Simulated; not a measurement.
# A CdSe/CdS heterostructure: alignment and tunnelling, part 2 of 5

Is the second crystal in CdSe/CdS a barrier for electrons, for holes, or both? The lead is CdSe zinc blende(001) and the layer set into it CdS zinc blende(001), on a common net of side 4.2 Å (-4.2 % and +0.0 % against typed lattice constants near PBE's). Layer spacings come from each crystal relaxed along the normal on that net, and the joins take bond lengths estimated from both crystals. The first steps treat the bulk crystals alone. PBEsol has lattice constants of its own, so the true strain differs. A measured valence offset exists (0.42 eV, CdSe higher) and is compared at the end.

PBEsol DFT, plane waves, PAW files (the session's first sound run).

So far. Step 3 (Band edges, strain -0.042, crystal CdSe zinc …): The searched edges give 0.436 eV, as on the mesh.

## (4) Relaxing along the normal, strain -0.0001, crystal CdS zinc blende(001)

System of this step: CdS. Symmetry: F-43m, No. 216, cubic system. Conventional cell: a = 5.940 Å, b = 5.940 Å, c = 5.940 Å, α = 90.00°, β = 90.00°, γ = 90.00°. Nearest to Cd lie 4 S at 2.57 Å. Nearest to S lie 4 Cd at 2.57 Å. Farther neighbours and most contacts between anions are not listed.

The crystal is held to the common net and relaxed along the normal.

Contents of input.yaml:

```yaml
crystal:
  lattice:
    - [4.2, 0.0, 0.0]
    - [0.0, 4.2, 0.0]
    - [0.0, 0.0, 5.9402121266]
  atoms:
    - { symbol: Cd, position: [0.0, 0.0, 0.0] }
    - { symbol: S, position: [0.5, 0.0, 0.25] }
    - { symbol: Cd, position: [0.5, 0.5, 0.5] }
    - { symbol: S, position: [0.0, 0.5, 0.75] }
kpoints:
  mp_grid: { grid: [6, 6, 4] }
scf:
  occupations: { method: fixed }
  max_iter: 120
hamiltonian:
  xc: pbesol
output: {}
relax:
  f_tol: 0.01
  max_steps: 40
  cell: { fix: [a, b, angles] }
```

Command:

```console
$ dft run input.yaml --threads 4 --pin off --max-ram 16384MiB --backend cpu --events-out ev --progress --plain --runs-dir out
```

Numbers of over 12 decimals in the logs are rounded to 6 here.

Output:

```text
[...]
Crystal: 4 atoms, lattice volume = 104.785 Å³
Basis set: ecut = 420 eV, 1999 PW (Γ), exchange–correlation on 60×60×80 points (8 copies of the dense FFT grid, shifted against one another)
Bands: 32, of which v1, the nominal top of the filled ones, is band 26 counted from 1 (25 counted from 0)
Symmetry: 16 space group operations
[...]
k-points: 30 of 144 (time reversal used)
[...]
SCF iter   1: F=—  HF=-18140.393437 eV  |F-HF|=—  |Δ(HF+E_count)|=         —  Δρ=5.23e-3  dr2=4.05e-2  ethr=1.77e-3  ⟨swp⟩=4.9  Hψ=3242  notcnv=0  defer=109
[...]
SCF iter   7: F=-18140.381932 eV  HF=-18140.381932 eV  |F-HF|=1.33e-8  |Δ(HF+E_count)|=   4.18e-7  Δρ=2.07e-6  dr2=3.48e-9  ethr=1.92e-10  ⟨swp⟩=4.1  Hψ=3122  notcnv=0
SCF 1 converged in 7 iterations: F = -18140.381932 eV  dr2 = 3.48e-9
[...]
relax step   1: F+E_penalty+E_count = -18140.38193235 eV  Δ(F+E_penalty+E_count) = +0.000e0 eV  max|allowed force component| = 2.689e-17 eV/Å  Δτ_max = 0.0000 Å  P = -3.160 GPa  Ω = 104.785 Å³  fix = [a, b, alpha, beta, gamma]  reactions: a -3.155, b -3.155 GPa  (7 SCF iters, dr2 threshold 1.00e-7 eV, accepted)
Crystal: 4 atoms, lattice volume = 100.584 Å³
Basis set: ecut = 420 eV, 1943 PW (Γ), exchange–correlation on 60×60×80 points (8 copies of the dense FFT grid, shifted against one another)
[...]
SCF iter   6: F=-18140.432365 eV  HF=-18140.432365 eV  |F-HF|=1.10e-7  |Δ(HF+E_count)|=   1.50e-6  Δρ=6.85e-6  dr2=6.03e-8  ethr=7.69e-10  ⟨swp⟩=4.0  Hψ=3069  notcnv=0
SCF 2 converged in 6 iterations: F = -18140.432365 eV  dr2 = 6.03e-8
relax step   2: F+E_penalty+E_count = -18140.43236538 eV  Δ(F+E_penalty+E_count) = -5.043e-2 eV  max|allowed force component| = 1.336e-16 eV/Å  Δτ_max = 0.0000 Å  P = -1.108 GPa  Ω = 100.584 Å³  energy of the carried Pulay correction = +5.667e-4 eV  fix = [a, b, alpha, beta, gamma]  reactions: a -1.363, b -1.363 GPa  (6 SCF iters, dr2 threshold 4.00e-7 eV, accepted)
Crystal: 4 atoms, lattice volume = 99.607 Å³
Basis set: ecut = 420 eV, 1927 PW (Γ), exchange–correlation on 60×60×80 points (8 copies of the dense FFT grid, shifted against one another)
[...]
SCF iter   5: F=-18140.434239 eV  HF=-18140.434239 eV  |F-HF|=6.34e-8  |Δ(HF+E_count)|=   3.34e-7  Δρ=7.05e-6  dr2=3.91e-8  ethr=7.69e-10  ⟨swp⟩=4.0  Hψ=2913  notcnv=0
SCF 3 converged in 5 iterations: F = -18140.434239 eV  dr2 = 3.91e-8
relax step   3: F+E_penalty+E_count = -18140.43423884 eV  Δ(F+E_penalty+E_count) = -1.873e-3 eV  max|allowed force component| = 1.418e-16 eV/Å  Δτ_max = 0.0000 Å  P = -0.571 GPa  Ω = 99.607 Å³  energy of the carried Pulay correction = +7.018e-4 eV  fix = [a, b, alpha, beta, gamma]  reactions: a -0.872, b -0.872 GPa  (5 SCF iters, dr2 threshold 4.00e-7 eV, accepted)
[...]
SCF iter   6: F=-18140.433517 eV  HF=-18140.433517 eV  |F-HF|=1.09e-11  |Δ(HF+E_count)|=  2.40e-10  Δρ=9.02e-8  dr2=1.06e-11  ethr=1.00e-12  ⟨swp⟩=4.5  Hψ=3065  notcnv=0
SCF 4 converged in 6 iterations: F = -18140.433517 eV  dr2 = 1.06e-11
relax step   4: F+E_penalty+E_count = -18140.43351735 eV  Δ(F+E_penalty+E_count) = +7.215e-4 eV  max|allowed force component| = 1.587e-16 eV/Å  Δτ_max = 0.0000 Å  P = -0.570 GPa  Ω = 99.607 Å³  fix = [a, b, alpha, beta, gamma]  reactions: a -0.870, b -0.870 GPa  stress off target by 2.83e-2 GPa on what of the cell is left free  SCF on the basis re-selected at this cell (its energy is not comparable with the rows above)  (6 SCF iters)
[...]
SCF converged after 6 iterations
Free energy (F): -18140.433517 eV
[...]
Internal energy: -18140.433517 eV  (E = F + TS)
E sigma→0 (E₀):  -18140.433517 eV
Fermi energy:    6.839418 eV
[...]
--- Stress (GPa, compression-positive) ---
       -0.869895       0.000000       0.000000
        0.000000      -0.869895       0.000000
        0.000000       0.000000       0.028341
  P = ⅓ Tr σ = -0.5705 GPa (-5.705 kbar)
--- Relaxed structure (3 steps of the walk, 3 accepted, 1 SCFs on fresh bases) ---
[...]
cell:  # Å, volume = 99.6074 Å³
    - [4.2, 0.0, 0]
    - [0.0, 4.2, 0]
    - [0, 0, 5.646681]
  atoms:
    - { symbol: Cd, position: [0, 0, 0] }
    - { symbol: S, position: [0.5, 0, 0.25] }
    - { symbol: Cd, position: [0.5, 0.5, 0.5] }
    - { symbol: S, position: [0, 0.5, 0.750000] }
```

The job ended after 5.2 s (4 threads of Arm Neoverse V2, shared host; peak memory 0.4 GiB).

Relaxation path:

| step | energy less that of the first step (eV) | largest force component (eV/Å) | pressure (GPa) | volume (Å³) |
| --- | --- | --- | --- | --- |
| 1 | 0.0000 | 0.0000 | -3.16 | 104.79 |
| 2 | -0.0504 | 0.0000 | -1.11 | 100.58 |
| 3 | -0.0523 | 0.0000 | -0.57 | 99.61 |
| 4* | -0.0516 | 0.0000 | -0.57 | 99.61 |

Relaxation steps marked * repeat the geometry before them on a plane-wave basis chosen anew for their cell, so energy and pressure can jump there.

Forces are held to the 16 operations that the run works with; a distortion that breaks them can't arise in this run.

| cell as run | before | after | change |
| --- | --- | --- | --- |
| a (Å) | 4.200 | 4.200 | +0.0 % |
| b (Å) | 4.200 | 4.200 | +0.0 % |
| c (Å) | 5.940 | 5.647 | -4.9 % |
| volume (Å³/atom) | 26.20 | 24.90 | -4.9 % |

Final coordinates:

```xyz
4
Lattice="4.2000 0.0000 0.0000 0.0000 4.2000 0.0000 0.0000 0.0000 5.6467" Properties=species:S:1:pos:R:3 pbc="T T T"
Cd    0.0000    0.0000    0.0000
S     2.1000    0.0000    1.4117
Cd    2.1000    2.1000    2.8233
S     0.0000    2.1000    4.2350
```

Numbers from this step:

| Property | Result |
| --- | --- |
| free energy | -18140.4335 eV |
| Fermi energy | 6.839 eV |
| pressure | -0.5705 GPa |

## (5) Band edges, strain -0.0001, crystal CdS zinc blende(001)

The band edges of the next crystal.

input.yaml, as its differences from that of step 4:

```diff
@@ -4,3 +4,3 @@
     - [0.0, 4.2, 0.0]
-    - [0.0, 0.0, 5.9402121266]
+    - [0.0, 0.0, 5.6466806725]
   atoms:
@@ -12,2 +12,3 @@
   mp_grid: { grid: [6, 6, 4] }
+  band_path: { path: [VBM, CBM], npoints: 24 }
 scf:
@@ -17,6 +18,7 @@
   xc: pbesol
-output: {}
-relax:
-  f_tol: 0.01
-  max_steps: 40
-  cell: { fix: [a, b, angles] }
+output:
+  eigenvalues: true
+checkpoint:
+  write: CdS.run
+  compress: false
+  write_wavefunctions: false
```

Output:

```text
[...]
Crystal: 4 atoms, lattice volume = 99.607 Å³
Basis set: ecut = 420 eV, 1927 PW (Γ)
Bands: 32, of which v1, the nominal top of the filled ones, is band 26 counted from 1 (25 counted from 0)
Symmetry: 16 space group operations
[...]
k-points: 30 of 144 (time reversal used)
[...]
SCF iter   1: F=—  HF=-18140.444366 eV  |F-HF|=—  |Δ(HF+E_count)|=         —  Δρ=5.28e-3  dr2=3.76e-2  ethr=1.77e-3  ⟨swp⟩=4.9  Hψ=3243  notcnv=0  defer=110
[...]
SCF iter   7: F=-18140.433609 eV  HF=-18140.433609 eV  |F-HF|=8.83e-9  |Δ(HF+E_count)|=   3.36e-7  Δρ=1.83e-6  dr2=2.37e-9  ethr=1.92e-10  ⟨swp⟩=7.9  Hψ=3474  notcnv=0
SCF 1 converged in 7 iterations: F = -18140.433609 eV  dr2 = 2.37e-9
[...]
SCF converged after 7 iterations
Free energy (F): -18140.433609 eV
[...]
Internal energy: -18140.433609 eV  (E = F + TS)
E sigma→0 (E₀):  -18140.433609 eV
Fermi energy:    6.839431 eV
[...]
--- Band table (eV; the first three rows and the last of 30) ---
  k-point 0: bands = [... 22 lower, 4.7251, 6.6991, 6.6991, 6.8394, 7.7385, 10.0435, 10.7035, 13.1807, ... 2 higher]
  k-point 1: bands = [... 22 lower, 4.9817, 5.7594, 6.3605, 6.3605, 8.9697, 10.3047, 10.8174, 12.4246, ... 2 higher]
  k-point 2: bands = [... 22 lower, 5.6328, 5.6328, 5.6328, 5.6328, 10.2970, 10.2970, 11.2698, 11.2698, ... 2 higher]
  k-point 29: bands = [... 22 lower, 4.4348, 4.4348, 4.5766, 4.5766, 12.1906, 12.1906, 12.2074, 12.2074, ... 2 higher]
```

Elapsed: 6.4 s, on 4 threads; peak memory 0.37 GiB.

Numbers from this step:

* free energy: -18140.4336 eV
* gap on the k-mesh: 0.8990 eV
* gap on path: 0.8990 eV, by band count; negative where bands overlap

Levels at VBM (eV): -7.81, -7.81, -7.78, -7.61, -7.45, -7.45, -7.33, -7.31, -7.23, -6.81, -3.87, -2.11, -2.11, -0.14, -0.14, 0.00, 0.90, 3.20, 3.86, 6.34, 6.34, 6.36.

The searched edges give 0.899 eV, as on the mesh.

## (6) Transmission through the layer, stack CdSe 12 / CdS 2, barrier thickness 3.03 Å

This step: PBEsol DFT, plane waves, PAW files; ballistic transmission by layer matching, the first crystal as both leads.

System of this step: CdSe (12) / CdS (2). The cell holds 14 atoms: 6 Se, 7 Cd and 1 S. Cell: a = 4.200 Å, b = 4.200 Å, c = 21.864 Å, α = 84.5°, β = 84.5°, γ = 90.0°. Regions: 0: CdSe, 12 atoms (6 Se and 6 Cd); 1: CdS, 2 atoms (1 S and 1 Cd). The structure's axis is c.

The layer is set into the first crystal, whose middle serves as both leads. T(E) is solved over a window about the lead's gap, at the wavevectors (0, 0).

Contents of input.yaml:

```yaml
crystal:
  lattice:
    - [4.2, 0.0, 0.0]
    - [0.0, 4.2, 0.0]
    - [2.1, 2.1, 21.6614124639]
  atoms:
    - { symbol: Se, position: [0.5, 0.0, 0.0] }
    - { symbol: Cd, position: [0.4637550575, 0.4637550575, 0.072489885] }
    - { symbol: Se, position: [-0.072489885, 0.427510115, 0.1449797699] }
    - { symbol: Cd, position: [-0.1087348275, -0.1087348275, 0.2174696549] }
    - { symbol: Se, position: [0.3550202301, -0.1449797699, 0.2899595399] }
    - { symbol: Cd, position: [0.3187752876, 0.3187752876, 0.3624494249] }
    - { symbol: Se, position: [-0.2174696549, 0.2825303451, 0.4349393098] }
    - { symbol: Cd, position: [-0.2537145974, -0.2537145974, 0.5074291948] }
    - { symbol: Se, position: [0.2100404601, -0.2899595399, 0.5799190798] }
    - { symbol: Cd, position: [0.1737955176, 0.1737955176, 0.6524089648] }
    - { symbol: Se, position: [-0.3624494249, 0.1375505751, 0.7248988497] }
    - { symbol: Cd, position: [-0.3986943673, -0.3986943673, 0.7973887347] }
    - { symbol: S, position: [0.0699413928, -0.4300586072, 0.8601172143] }
    - { symbol: Cd, position: [0.0373564871, 0.0373564871, 0.9252870259] }
kpoints:
  mp_grid: { grid: [6, 6, 1] }
scf:
  occupations: { method: fermi_dirac, width: 0.02585 }
  max_iter: 120
hamiltonian:
  xc: pbesol
output:
  eigenvalues: true
  transmission:
    leads: [[5, 7]]
    kpoints: [[0.0, 0.0]]
    e_range: [-1.72, 2.18]
    de: 0.05
  write_potential: true
  write_density: true
  volumetric_format: npy
```

Output:

```text
Warning: crystal.symmetry: narrowed to the stabiliser of the k-point mesh — unitary ops 4 → 1; excluded 3 operations that carry a point of the 6×6×1 mesh (shift [0, 0, 0]) off the mesh (the run samples exactly the mesh kpoints.mp_grid names, as under crystal.symmetry.detect: false, and its converged state has the mesh's symmetry, not the crystal's; ε∞, the Born charges and the force constants of a linear response (`dielectric:` by the response, `phonons.method: dfpt`) are averaged over those of the crystal's operations that the state keeps within a tolerance, where `mesh_tensors`, `unaveraged_element` or `gamma_mean_max_change_ev_ang2` stands beside them; [rest of the remark cut]
[...]
Crystal: 14 atoms, lattice volume = 382.107 Å³
Basis set: ecut = 420 eV, 7365 PW (Γ)
Bands: 146, of which v1, the nominal top of the filled ones, is band 121 counted from 1 (120 counted from 0)
Symmetry: 1 space group operations
k-points: 20 of 36 (time reversal used)
[...]
SCF iter   1: F=—  HF=-90726.610463 eV  |F-HF|=—  |Δ(HF+E_count)|=         —  Δρ=4.40e-3  dr2=9.36e-2  ethr=1.77e-3  ⟨swp⟩=5.9  Hψ=10116  notcnv=0  defer=22
[...]
SCF iter   8: F=-90726.584728 eV  HF=-90726.584728 eV  |F-HF|=2.01e-8  |Δ(HF+E_count)|=   2.55e-7  Δρ=2.13e-6  dr2=2.71e-8  ethr=4.13e-11  ⟨swp⟩=8.6  Hψ=11486  notcnv=0
SCF 1 converged in 8 iterations: F = -90726.584728 eV  dr2 = 2.71e-8
[...]
transmission: 4 of 27 steps passed
transmission: 12 of 27 steps passed
transmission: 20 of 27 steps passed
transmission: 27 of 27 steps passed
SCF converged after 8 iterations
Free energy (F): -90726.584728 eV
[...]
Internal energy: -90726.584724 eV  (E = F + TS)
E sigma→0 (E₀):  -90726.584726 eV
Entropy (-TS):   -0.000004 eV (-0.000 meV/atom)
Fermi energy:    7.791415 eV
[...]
--- Band table (eV; the first three rows and the last of 20) ---
  k-point 0: bands = [... 117 lower, 7.1724, 7.3564, 7.5391, 7.5406, 8.0215, 9.5581, 9.5645, 10.6164, ... 21 higher]
  k-point 1: bands = [... 117 lower, 7.0475, 7.1232, 7.1854, 7.4737, 9.1972, 9.6296, 9.8259, 10.8627, ... 21 higher]
  k-point 2: bands = [... 117 lower, 6.7781, 6.9729, 7.1209, 7.2506, 9.8382, 9.9376, 10.2844, 10.3428, ... 21 higher]
  k-point 19: bands = [... 117 lower, 5.4630, 5.4701, 5.4970, 5.5768, 10.3971, 10.6864, 10.7266, 11.1063, ... 21 higher]
--- Transmission ---
  basis      : 149 plane waves across, 27 finite elements along
  points     : 1, as listed
  energies   : 79 from -1.720000 to 2.180000 eV about the Fermi level, 0.050000 eV apart; the leads are filled to 0.000000 eV, and channels, transmission and decay are at -0.020000 eV
  crystal 0  : Cd1Se1, at the sites [5, 7], period 3.1405 Å, over 18.84 Å; its Hamiltonian steps by up to 2.1 meV
    offset         : up to 0.0000 Å between an atom of the period and one for which it stands
    channels       : 0.000000e0 a spin
    conductance    : none, the energies end too early or step too widely for 300 K: set another output.transmission.e_range or a lower de, or, where they end at an eighth of basis.ecutwfc, a higher one
    slowest decay  : 0.0483 /Å at (0.0000, 0.0000)
  junction   : crystal 0 to crystal 0, 10.90 to 29.43 Å
    transmission   : 0.000000e0 a spin
[...]
```

Elapsed: 35 s, on 4 threads; peak memory 1.7 GiB.

This step gave:

| Quantity | Value |
| --- | --- |
| free energy | -90726.5847 eV |
| Fermi energy | 7.791 eV |
| potential step in the lower lead | 2.1 meV |
| slowest decay in the lead, at its filling level | 0.0483 Å⁻¹ |

One spin. The transmission, mean over the listed wavevectors by energy, zero at the Fermi level:

energy (eV), transmission, mean over the listed wavevectors and a bar:
```
    -1.72       1.93 ########################
    -1.57       2.10 ##########################
    -1.47       2.18 ###########################
    -1.32       2.27 ############################
    -1.17       2.34 #############################
    -1.07       2.37 #############################
    -0.92       2.40 ##############################
    -0.77       2.41 ##############################
    -0.62       2.39 ##############################
    -0.52       2.35 #############################
    -0.37       1.20 ###############
    -0.22       0.25 ###
    -0.12       0.00 
    -0.02       0.00 
     0.03       0.00 
     0.18       0.00 
     0.28       1.00 ############
     0.43       1.00 ############
     0.58       1.00 ############
     0.68       1.00 ############
     0.83       1.00 ############
     0.98       1.00 ############
     1.08       1.00 ############
     1.23       1.00 ############
     1.38       1.00 ############
     1.53       1.00 ############
     1.63       1.00 ############
     1.78       1.00 ############
     1.93       1.00 ############
     2.03       1.00 ############
     2.18       1.00 ############
```

Lower lead, k parallel (0, 0); values up to 1.5 1/Å, a degenerate pair printed once or twice; energies at which all values exceed this have no row. Im kz of the slowest decaying states against energy, zero at the Fermi level:

| energy (eV) | decay 1 (Å⁻¹) | decay 2 (Å⁻¹) | decay 3 (Å⁻¹) | decay 4 (Å⁻¹) |
| --- | --- | --- | --- | --- |
| -1.620 | 1.13 | 1.44 | 1.44 | - |
| -1.420 | 1.12 | 1.43 | 1.43 | - |
| -1.220 | 1.11 | 1.42 | 1.42 | - |
| -1.020 | 1.09 | 1.41 | 1.41 | - |
| -0.820 | 1.08 | 1.40 | 1.40 | - |
| -0.620 | 1.06 | 1.39 | 1.39 | - |
| -0.420 | 1.03 | 1.38 | 1.38 | 1.48 |
| -0.220 | 0.0454 | 1.01 | 1.36 | 1.36 |
| -0.020 | 0.0483 | 0.171 | 0.171 | 0.982 |
| 0.180 | 0.0259 | 0.238 | 0.238 | 0.953 |
| 0.380 | 0.284 | 0.284 | 0.921 | 1.33 |
| 0.580 | 0.318 | 0.318 | 0.874 | 0.904 |
| 0.780 | 0.345 | 0.345 | 0.800 | 0.910 |
| 0.980 | 0.366 | 0.366 | 0.747 | 0.894 |
| 1.180 | 0.384 | 0.384 | 0.698 | 0.871 |
| 1.380 | 0.397 | 0.397 | 0.650 | 0.844 |
| 1.580 | 0.408 | 0.408 | 0.601 | 0.815 |
| 1.780 | 0.416 | 0.416 | 0.551 | 0.783 |
| 1.980 | 0.422 | 0.422 | 0.498 | 0.749 |

Lower lead, k parallel (0, 0). Re kz of states that move upwards against energy, zero at the Fermi level:

| energy (eV) | channel 1 (Å⁻¹) | channel 2 (Å⁻¹) | channel 3 (Å⁻¹) |
| --- | --- | --- | --- |
| -1.72 | -0.702 | -0.702 | -0.259 |
| -1.57 | -0.632 | -0.632 | -0.233 |
| -1.47 | -0.591 | -0.591 | -0.216 |
| -1.32 | -0.533 | -0.533 | -0.190 |
| -1.17 | -0.479 | -0.479 | -0.164 |
| -1.07 | -0.443 | -0.443 | -0.147 |
| -0.92 | -0.390 | -0.390 | -0.121 |
| -0.77 | -0.337 | -0.337 | -0.0947 |
| -0.62 | -0.280 | -0.280 | -0.0665 |
| -0.52 | -0.239 | -0.239 | -0.0451 |
| -0.37 | -0.168 | -0.168 | - |
| -0.22 | -0.0431 | -0.0431 | - |
| -0.12 | - | - | - |
| -0.02 | - | - | - |
| 0.03 | - | - | - |
| 0.18 | - | - | - |
| 0.28 | 0.0295 | - | - |
| 0.43 | 0.0637 | - | - |
| 0.58 | 0.0911 | - | - |
| 0.68 | 0.108 | - | - |
| 0.83 | 0.133 | - | - |
| 0.98 | 0.157 | - | - |
| 1.08 | 0.173 | - | - |
| 1.23 | 0.197 | - | - |
| 1.38 | 0.221 | - | - |
| 1.53 | 0.245 | - | - |
| 1.63 | 0.261 | - | - |
| 1.78 | 0.285 | - | - |
| 1.93 | 0.310 | - | - |
| 2.03 | 0.327 | - | - |
| 2.18 | 0.352 | - | - |

At the listed wavevectors the lead's channels close after -0.22 eV and open again at +0.23 eV (grid energies). At +0.43 eV, 0.2 eV over the upper of these grid energies, the mean transmission is 1.00, and at -0.42 eV it is 2.2. In the worse lead the potential repeats within 2.1 meV, which the program lets pass.

[end of part 2 of 5]

[Logs are printed without paths, hosts, clocks, repeated set-up lines and the standing remarks that a program may print on its own settings, such as how far it seeks lower states.]

[Hosts, paths, dates, database ids (printed as entryN), source tags and the programs' standing remarks are cut or masked in the printed files.]
